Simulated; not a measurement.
# CCH3 on Ti(0001), bridge start, 2x2 cell: photoemission fingerprints, part 4 of 5

Aim: how the adsorbate changes the work function, the valence spectrum and the core levels in CCH3 on Ti(0001), bridge start, 2x2 cell.

DFT, PBE, plane-wave PAW, default files, scalar-relativistic.

So far, work function, upper face (eV): step 2 (the clean face) 4.41; step 3 (relaxing the atoms) 3.69.

In doubt: the core-hole state may not be the lowest (step 5), which bears on core levels.

**4. Layer-resolved bands, DOS and potential (continued)**

Window up to 0.9 eV. Shell moments, by row:

```csv
element,shell,occupied states an atom,centre of occupied part (eV),rms width of occupied part (eV),centre up to the window's top (eV),rms width up to the window's top (eV)
H,1s,0.8065,-7.6,3.913,-7.458,4.019
C,2s,1.153,-11.63,3.33,-11.46,3.606
C,2p,3.326,-4.996,2.743,-4.841,2.853
Ti,4s,0.888,-2.912,1.636,-2.606,1.838
Ti,4p*,0.1724,-1.535,1.727,-0.7098,1.654
Ti,3d,2.916,-1.267,0.9877,-0.6029,1.164
```

Shapes are the site's partial DOS without matrix elements, which overweights lines from ligand s bands. Emission peaks, by row:

```csv
line,energy (eV),height (%)
C K,-14.3,5.828
C K,-9.4,20.57
C K,-6.2,100
C K,-4.9,42.36
C K,-1.75,37.17
"C K, E along x",-6.2,148
"C K, E along x",-1.8,53.73
"C K, E along y",-6.2,148.1
"C K, E along y",-1.8,53.67
"C K, E along z",-14.3,17.4
"C K, E along z",-9.4,61.25
"C K, E along z",-4.9,122.6
"C K, E along z",-1.3,6.179
Ti L-alpha,-0.85,100
```

The spectra weight each projected shell by its atomic cross section (Dirac–Hartree–Slater) and angular factor, for unpolarised light with the analyser at 54.7° from the beam. Broadening, on top of any smearing of the DOS itself: a Gaussian of 0.6 eV and a Lorentzian of 0.05 eV plus 0 times the binding energy (full widths), Fermi edge at 20 K. Each atom is damped by exp[−depth/(λ cos θ)], θ = 30° from the normal, λ from the universal curve. Curves are cut 10 eV under the photon energy, above any shell that the free atom's threshold puts out of reach, or at the lower edge of the window: 11.2 eV at 21.2 eV, 16.2 eV at 100 eV, 16.2 eV at 1486.7 eV, 16.2 eV at 2984.3 eV and 16.2 eV at 5950 eV. A star in tables and legends marks shells that hold the states left over by the projection (2.9 % of the filled ones), a stand-in for orbitals that the files don't project on. Dipole terms alone, which is rough above 3 keV; no background, satellites or final-state effects.

How the area divides among the shells (%):

```csv
shell,21.2 eV,100 eV,1486.7 eV,2984.3 eV,5950 eV
H 1s,4.3,0.6,0.1,0.1,0.0
C 2s,0.7,5.8,11.6,10.8,8.0
C 2p,21.3,7.3,1.0,0.5,0.2
Ti 4s,0.7,1.3,36.6,63.8,82.5
Ti 4p*,0.1,0.1,1.7,1.7,1.2
Ti 3d,72.9,84.9,48.9,23.1,8.0
```

Cross sections used, in Mb an electron:

```csv
shell,21.2 eV,100 eV,1486.7 eV,2984.3 eV,5950 eV
H 1s,1.9,0.019,3.0e-6,2.9e-7,2.7e-8
C 2s,0.58,0.18,3.1e-4,4.2e-5,5.1e-6
C 2p,2.7,0.079,9.8e-6,6.3e-7,4.0e-8
Ti 4s,0.081,0.022,2.3e-4,5.1e-5,1.0e-5
Ti 4p*,0.049,0.0093,5.3e-5,7.1e-6,7.8e-7
Ti 3d,2.5,0.44,9.2e-5,5.6e-6,3.0e-7
```

Regions along c: top from 15.1 to 21.7 Å, middle from 10.1 to 15.1 Å, bottom from 3.5 to 10.1 Å. The top region begins above the slab's first layer, so it holds the added atoms alone, and the space between regions isn't listed.

The largest force component on a free atom is 0.002 eV/Å, so the atoms are at rest for these settings too. At the Fermi level the DOS is 28.00 states/eV a cell, and on the broadened curves Ti 3d holds 85 % of the total there.

**5. Core levels by total-energy differences**

XPS shifts tell sites apart. Each chosen atom gets a core hole in a self-consistent pass of its own.

The input, input.yaml:

```yaml
crystal:
  lattice:
    - [5.88, 0.0, 0.0]
    - [2.94, 5.0922293743, 0.0]
    - [0.0, 0.0, 25.305]
  atoms:
    - { symbol: H, position: [0.4342503524, -0.0635158984, 0.6989726837] }
    - { symbol: H, position: [0.1331654982, -0.0639587542, 0.6993371662] }
    - { symbol: H, position: [0.4347531815, 0.6349075942, 0.6994877244] }
    - { symbol: C_h, position: [0.3339076979, -0.1646676591, 0.6828677927] }
    - { symbol: C_h, position: [0.3334103739, -0.166231608, 0.6230398226] }
    - { symbol: Ti, position: [0.0118973641, -0.0056279385, 0.5712156017] }
    - { symbol: Ti_h, position: [0.4941928938, -0.0055798168, 0.5711767196] }
    - { symbol: Ti_h, position: [5.17465e-05, 0.500262863, 0.5694567874] }
    - { symbol: Ti, position: [0.4941290777, 0.5121772215, 0.5712336495] }
    - { symbol: Ti, position: [0.8333396701, 0.3335333043, 0.4837478964] }
    - { symbol: Ti, position: [0.3334525437, 0.3335798157, 0.4837420206] }
    - { symbol: Ti, position: [0.8333717555, 0.8336074474, 0.4837414782] }
    - { symbol: Ti, position: [0.3334025747, 0.833583412, 0.4814084513] }
    - { symbol: Ti_h, position: [0.0, 0.0, 0.388263189] }
    - { symbol: Ti, position: [0.5, 0.0, 0.388263189] }
    - { symbol: Ti, position: [0.0, 0.5, 0.388263189] }
    - { symbol: Ti, position: [0.5, 0.5, 0.388263189] }
    - { symbol: Ti, position: [0.833333333, 0.333333333, 0.296384114] }
    - { symbol: Ti, position: [0.333333333, 0.333333333, 0.296384114] }
    - { symbol: Ti, position: [0.833333333, 0.833333333, 0.296384114] }
    - { symbol: Ti, position: [0.333333333, 0.833333333, 0.296384114] }
kpoints:
  mp_grid: { grid: [6, 6, 1] }
scf:
  occupations: { method: fermi_dirac, width: 0.05 }
  n_extra_bands: 16
hamiltonian:
  xc: pbe
  pseudopotentials: { kind: paw }
output:
  forces: true
  write_potential: true
  volumetric_format: []
  core_levels:
    shells: { C_h: "1s", Ti_h: "2p" }
    counted_from: fermi_level
    add_spin: false
efield:
  axis: 3
  dipole_correction: true
```

Launch:

```
$ dft run input.yaml --threads 8 --pin off --max-ram 20480MiB --backend cpu --events-out ev --progress --plain --runs-dir out
```

Numbers of over 12 decimals in the logs are rounded to 6 here.

Log:

```text
[...]
Crystal: 21 atoms, lattice volume = 757.690 Å³
Basis set: ecut = 420 eV, 14749 PW (Γ), exchange–correlation on 80×80×360 points (8 copies of the dense FFT grid, shifted against one another)
Bands: 118, of which v1, the nominal top of the filled ones, is band 102 counted from 1 (101 counted from 0)
Symmetry: 1 space group operations
[...]
k-points: 20 of 36 (time reversal used)
[...]
SCF iter   1: F=—  HF=-40538.103050 eV  |F-HF|=—  |Δ(HF+E_count)|=         —  Δρ=8.23e-3  dr2=7.27e0  ethr=1.77e-3  p=0.131 e·Å  D=3.13e-2 V/Å  ΔV_dip=-0.79 eV  dr2_dipole=3.37e0  V_vac-E_F(+/−)=3.37/4.16 eV  ⟨swp⟩=9.1  Hψ=11127  notcnv=0
[...]
SCF iter  10: F=-40538.026545 eV  HF=-40538.026545 eV  |F-HF|=1.41e-8  |Δ(HF+E_count)|=   1.19e-7  Δρ=1.38e-6  dr2=4.23e-8  ethr=4.93e-11  p=0.126 e·Å  D=3.01e-2 V/Å  ΔV_dip=-0.76 eV  dr2_dipole=1.14e-8  V_vac-E_F(+/−)=3.69/4.45 eV  ⟨swp⟩=16.8  Hψ=17416  notcnv=0
SCF 1 converged in 10 iterations: F = -40538.026545 eV  dr2 = 4.23e-8
[...]
── core hole 1/5: 1s of C_h 3 ──
── 1s of C_h 3: 283.795 eV over the cell without the hole, in 16 iterations ──
── core hole 2/5: 1s of C_h 4 ──
── 1s of C_h 4: 281.428 eV over the cell without the hole, in 13 iterations ──
── core hole 3/5: 2p of Ti_h 6 ──
── 2p of Ti_h 6: 453.935 eV over the cell without the hole, in 14 iterations ──
── core hole 4/5: 2p of Ti_h 7 ──
── 2p of Ti_h 7: 453.906 eV over the cell without the hole, in 14 iterations ──
── core hole 5/5: 2p of Ti_h 13 ──
── 2p of Ti_h 13: 453.924 eV over the cell without the hole, in 14 iterations ──
SCF converged after 10 iterations
Free energy (F): -40538.026545 eV
[...]
Internal energy: -40537.794074 eV  (E = F + TS)
E sigma→0 (E₀):  -40537.910309 eV
Entropy (-TS):   -0.232471 eV (-11.070 meV/atom)
Fermi energy:    2.786795 eV
Dipole field:    D = 0.030012 V/Å  (p = 0.125669 e·Å, saw-weighted, corrected)
Work function:   Φ+ = 3.6933 eV   Φ− = 4.4526 eV
[...]
--- Forces (eV/Å), atoms counted from 1 ---
  atom   1  H        0.00071779    -0.00022414     0.00071086
  atom   2  H       -0.00132341     0.00035200     0.00027472
  atom   3  H       -0.00040778    -0.00153980     0.00027445
  atom   4  C_h     -0.00128759    -0.00112480    -0.00210898
  atom   5  C_h      0.00043425    -0.00013392     0.00119495
  atom   6  Ti       0.00050336    -0.00077287     0.00027310
  atom   7  Ti_h    -0.00111228    -0.00021455     0.00127191
  atom   8  Ti_h     0.00066854     0.00010755    -0.00071084
  atom   9  Ti      -0.00026627     0.00102932     0.00044068
  atom  10  Ti       0.00084418     0.00073136    -0.00062585
  atom  11  Ti      -0.00136468     0.00165443    -0.00003188
  atom  12  Ti       0.00132027    -0.00197167    -0.00050572
  atom  13  Ti      -0.00115460    -0.00077477     0.00021371
  atom  14  Ti_h    -0.06210372     0.03637166    -0.60135487
  atom  15  Ti       0.06321681     0.03686149    -0.60331884
  atom  16  Ti       0.00031129     0.00033904    -0.55115010
  atom  17  Ti       0.00047446    -0.07134095    -0.60067901
  atom  18  Ti      -0.00591360    -0.00334883     0.59084102
  atom  19  Ti       0.00622529    -0.00336523     0.59086564
  atom  20  Ti       0.00015979     0.00724188     0.59098397
  atom  21  Ti       0.00009839     0.00015129     0.58325890
  max |Σ_I F_I| component: 1.18e-4 eV/Å
--- Band table (eV; the first three rows and the last of 20) ---
  k-point 0: bands = [... 98 lower, 2.9777, 2.9784, 3.0413, 3.2211, 3.2918, 3.3648, 3.3654, 3.4704, ... 12 higher]
  k-point 1: bands = [... 98 lower, 2.9390, 2.9396, 2.9648, 3.0989, 3.1389, 3.2480, 3.2724, 3.3196, ... 12 higher]
  k-point 2: bands = [... 98 lower, 2.7044, 2.7556, 2.7703, 2.8170, 2.9157, 2.9647, 2.9714, 3.0055, ... 12 higher]
  k-point 19: bands = [... 98 lower, 2.3940, 2.4821, 2.5072, 2.6431, 2.7151, 2.7720, 2.8582, 2.8920, ... 12 higher]
--- Core levels from the Fermi level (as output.core_levels.counted_from types it; a hole's nearest image at 5.9 Å) ---
  the holes have no spin, as output.core_levels.add_spin types it
  atom         alike  shell      binding/eV   shift/eV difference/eV images/eV   SCF
  C_h 3            1     1s         283.795     +0.000       283.795         –    16
  C_h 4            1     1s         281.428     -2.367       281.428         –    13
  Ti_h 6           1     2p         453.935     +0.000       453.935         –    14
  Ti_h 7           1     2p         453.906     -0.029       453.906         –    14
  Ti_h 13          1     2p         453.924     -0.011       453.924         –    14
  the dataset of C_h with a 1s hole: scattering error 0.003 eV (0.001 eV in the local channel); free atom: scalar-relativistic, large and small components
  the dataset of Ti_h with a 2p hole: scattering error 0.003 eV; free atom: scalar-relativistic, large and small components
  the two lines of Ti_h's 2p: 2p1/2 +3.743 eV and 2p3/2 -1.871 eV off its levels, 1 : 2 in strength
```

Elapsed: 1.7 min, on 8 threads of AMD EPYC 9R45, shared host; peak memory 4.1 GiB; 13 min of CPU time.

Levels are total-energy differences with one electron taken from the core. The electron goes to the Fermi level, so the difference is a binding energy from E_F. The hole's nearest image is 5.9 Å away, and the holes carry no spin, so absolute levels are rough.

```csv
atom,region,shell,level (eV),shift (eV),"potential at nucleus, shift (V)",j lines (eV),doubts
C4,adsorbate,1s,283.79,+2.37,+0.63,-,-
C5,adsorbate,1s,281.43,+0.00,+0.00,-,-
Ti7,layer 1,2p,453.94,+0.01,-0.02,457.68 / 452.06,-
Ti8,layer 1,2p,453.91,-0.02,+0.28,457.65 / 452.03,-
Ti14,layer 3,2p,453.92,+0.00,+0.00,457.67 / 452.05,-
```

Levels of p, d and f shells are means over their two j lines, weighted by degeneracy; the splitting comes from the atom's own solve. Shifts count from the last listed atom of each element. A higher potential at the nucleus binds core electrons more tightly, so that column is a rough initial-state shift.

The C 1s lines of the listed atoms alone (other atoms of the cell aren't counted), as Gaussians 0.3 eV wide, no depth weighting. Intensity against C 1s level; read off at these points:

C 1s level (eV), intensity (%) and a bar:
```
   280.80          0 
   281.00          0 
   281.20         20 ######
   281.40         97 #############################
   281.43        100 ##############################
   281.60         40 ############
   281.80          1 
   282.00          0 
   282.20          0 
   282.40          0 
   282.60          0 
   282.80          0 
   283.00          0 
   283.20          0 
   283.40          1 
   283.60         31 #########
   283.80        100 ##############################
   284.00         28 ########
   284.20          1 
   284.40          0
```

The Ti 2p lines of the listed atoms alone (other atoms of the cell aren't counted), as Gaussians 0.5 eV wide, no depth weighting. The intensity by Ti 2p level; read off at these points:

```csv
Ti 2p level (eV),intensity (%)
451.000,5.2e-4
451.250,0.0865
451.500,3.57
451.750,37.0
452.000,96.9
452.053,100.0
452.250,64.4
452.500,10.8
452.750,0.458
453.000,0.00484
453.250,0
453.500,0
453.750,0
454.000,0
454.250,0
454.500,0
454.750,0
455.000,0
455.250,0
455.500,0
455.750,0
456.000,0
456.250,0
456.500,0
456.750,0.00494
457.000,0.386
457.250,7.54
457.500,37.0
457.659,50.0
457.750,46.0
458.000,14.5
458.250,1.16
458.500,0.0231
458.750,1.2e-4
```

**6. Without the dipole correction**

Leaving out the dipole correction shows the spurious field between unlike faces.

The input, input.yaml:

```yaml
crystal:
  lattice:
    - [5.88, 0.0, 0.0]
    - [2.94, 5.0922293743, 0.0]
    - [0.0, 0.0, 25.305]
  atoms:
    - { symbol: H, position: [0.4342503524, -0.0635158984, 0.6989726837] }
    - { symbol: H, position: [0.1331654982, -0.0639587542, 0.6993371662] }
    - { symbol: H, position: [0.4347531815, 0.6349075942, 0.6994877244] }
    - { symbol: C, position: [0.3339076979, -0.1646676591, 0.6828677927] }
    - { symbol: C, position: [0.3334103739, -0.166231608, 0.6230398226] }
    - { symbol: Ti, position: [0.0118973641, -0.0056279385, 0.5712156017] }
    - { symbol: Ti, position: [0.4941928938, -0.0055798168, 0.5711767196] }
    - { symbol: Ti, position: [5.17465e-05, 0.500262863, 0.5694567874] }
    - { symbol: Ti, position: [0.4941290777, 0.5121772215, 0.5712336495] }
    - { symbol: Ti, position: [0.8333396701, 0.3335333043, 0.4837478964] }
    - { symbol: Ti, position: [0.3334525437, 0.3335798157, 0.4837420206] }
    - { symbol: Ti, position: [0.8333717555, 0.8336074474, 0.4837414782] }
    - { symbol: Ti, position: [0.3334025747, 0.833583412, 0.4814084513] }
    - { symbol: Ti, position: [0.0, 0.0, 0.388263189] }
    - { symbol: Ti, position: [0.5, 0.0, 0.388263189] }
    - { symbol: Ti, position: [0.0, 0.5, 0.388263189] }
    - { symbol: Ti, position: [0.5, 0.5, 0.388263189] }
    - { symbol: Ti, position: [0.833333333, 0.333333333, 0.296384114] }
    - { symbol: Ti, position: [0.333333333, 0.333333333, 0.296384114] }
    - { symbol: Ti, position: [0.833333333, 0.833333333, 0.296384114] }
    - { symbol: Ti, position: [0.333333333, 0.833333333, 0.296384114] }
kpoints:
  mp_grid: { grid: [6, 6, 1] }
scf:
  occupations: { method: fermi_dirac, width: 0.05 }
  n_extra_bands: 22
hamiltonian:
  xc: pbe
  pseudopotentials: { kind: paw }
output:
  forces: true
  write_potential: true
  volumetric_format: []
  dos:
    projected:
      site_lists:
        adsorbate: [0, 1, 2, 3, 4]
        layer_1: [5, 6, 7, 8]
        layer_2: [9, 10, 11, 12]
        layer_3: [13, 14, 15, 16]
        other_layers: [17, 18, 19, 20]
    de: 0.05
    e_range: [-30, 12]
    method: { smearing: { sigma: 0.15, scheme: gaussian } }
```

Log:

```text
[...]
Crystal: 21 atoms, lattice volume = 757.690 Å³
Basis set: ecut = 420 eV, 14749 PW (Γ), exchange–correlation on 80×80×360 points (8 copies of the dense FFT grid, shifted against one another)
Bands: 124, of which v1, the nominal top of the filled ones, is band 102 counted from 1 (101 counted from 0)
Symmetry: 1 space group operations
[...]
k-points: 20 of 36 (time reversal used)
[...]
SCF iter   1: F=—  HF=-40538.063263 eV  |F-HF|=—  |Δ(HF+E_count)|=         —  Δρ=5.51e-3  dr2=1.73e0  ethr=1.77e-3  ⟨swp⟩=9.7  Hψ=12001  notcnv=0
[...]
SCF iter  10: F=-40538.030198 eV  HF=-40538.030198 eV  |F-HF|=8.05e-8  |Δ(HF+E_count)|=   2.55e-7  Δρ=1.65e-6  dr2=1.80e-8  ethr=4.93e-11  ⟨swp⟩=13.8  Hψ=17169  notcnv=0
SCF 1 converged in 10 iterations: F = -40538.030198 eV  dr2 = 1.80e-8
[...]
SCF converged after 10 iterations
Free energy (F): -40538.030198 eV
[...]
Internal energy: -40537.797888 eV  (E = F + TS)
E sigma→0 (E₀):  -40537.914043 eV
Entropy (-TS):   -0.232310 eV (-11.062 meV/atom)
Fermi energy:    2.744812 eV
[...]
--- Forces (eV/Å), atoms counted from 1 ---
  atom   1  H     -0.00328162    -0.00254418     0.00089766
  atom   2  H      0.00275099    -0.00200597     0.00039056
  atom   3  H     -0.00042249     0.00320135     0.00036052
  atom   4  C     -0.00133065    -0.00116817    -0.00407859
  atom   5  C      0.00034206    -0.00021203    -0.00086789
  atom   6  Ti     0.00388651    -0.00279451     0.00077143
  atom   7  Ti    -0.00447733    -0.00217168     0.00183482
  atom   8  Ti     0.00070304     0.00013883     0.00092147
  atom   9  Ti    -0.00031219     0.00498014     0.00091652
  atom  10  Ti     0.00054399     0.00056879    -0.00006707
  atom  11  Ti    -0.00105718     0.00153883     0.00049384
  atom  12  Ti     0.00136478    -0.00164960     0.00001294
  atom  13  Ti    -0.00119368    -0.00080631    -0.00131429
  atom  14  Ti    -0.06203904     0.03632345    -0.60088362
  atom  15  Ti     0.06314987     0.03682056    -0.60284049
  atom  16  Ti     0.00031713     0.00034409    -0.55058991
  atom  17  Ti     0.00046708    -0.07126078    -0.60020877
  atom  18  Ti    -0.00586997    -0.00332416     0.59039424
  atom  19  Ti     0.00618185    -0.00334220     0.59042111
  atom  20  Ti     0.00015832     0.00719299     0.59053983
  atom  21  Ti     0.00010075     0.00015356     0.58291845
  max |Σ_I F_I| component: 2.28e-5 eV/Å
--- Band table (eV; the first three rows and the last of 20) ---
  k-point 0: bands = [... 98 lower, 2.9361, 2.9369, 2.9992, 3.1788, 3.2535, 3.3229, 3.3235, 3.4284, ... 18 higher]
  k-point 1: bands = [... 98 lower, 2.8974, 2.8979, 2.9229, 3.0592, 3.0981, 3.2060, 3.2305, 3.2779, ... 18 higher]
  k-point 2: bands = [... 98 lower, 2.6631, 2.7139, 2.7286, 2.7748, 2.8746, 2.9229, 2.9296, 2.9634, ... 18 higher]
  k-point 19: bands = [... 98 lower, 2.3523, 2.4405, 2.4656, 2.6015, 2.6728, 2.7301, 2.8164, 2.8501, ... 18 higher]
```

Elapsed: 12 s, on 8 threads; peak memory 4 GiB.

Residual by cycle:

cycle, log10 residual and a bar from the least value:
```
        1        0.2 ##############################
        2       -0.9 ##########################
        3       -1.3 ########################
        4       -2.5 ####################
        5       -3.4 ################
        6       -3.7 ###############
        7       -4.6 ############
        8       -5.5 ########
        9       -6.5 #####
       10       -7.7
```

The run finished; it serves as a test, and its numbers are not taken as the result.

[end of part 4 of 5]

[Logs are printed without paths, hosts, clocks, repeated set-up lines and the standing remarks that a program may print on its own settings, such as how far it seeks lower states.]

[Hosts, paths, dates, database ids (printed as entryN), source tags and the programs' standing remarks are cut or masked in the printed files.]

[Maps of the electrostatic potential energy from the program leave out the sawtooth potential of an applied field or a dipole correction, so their vacuum need not be flat; work functions include it.]
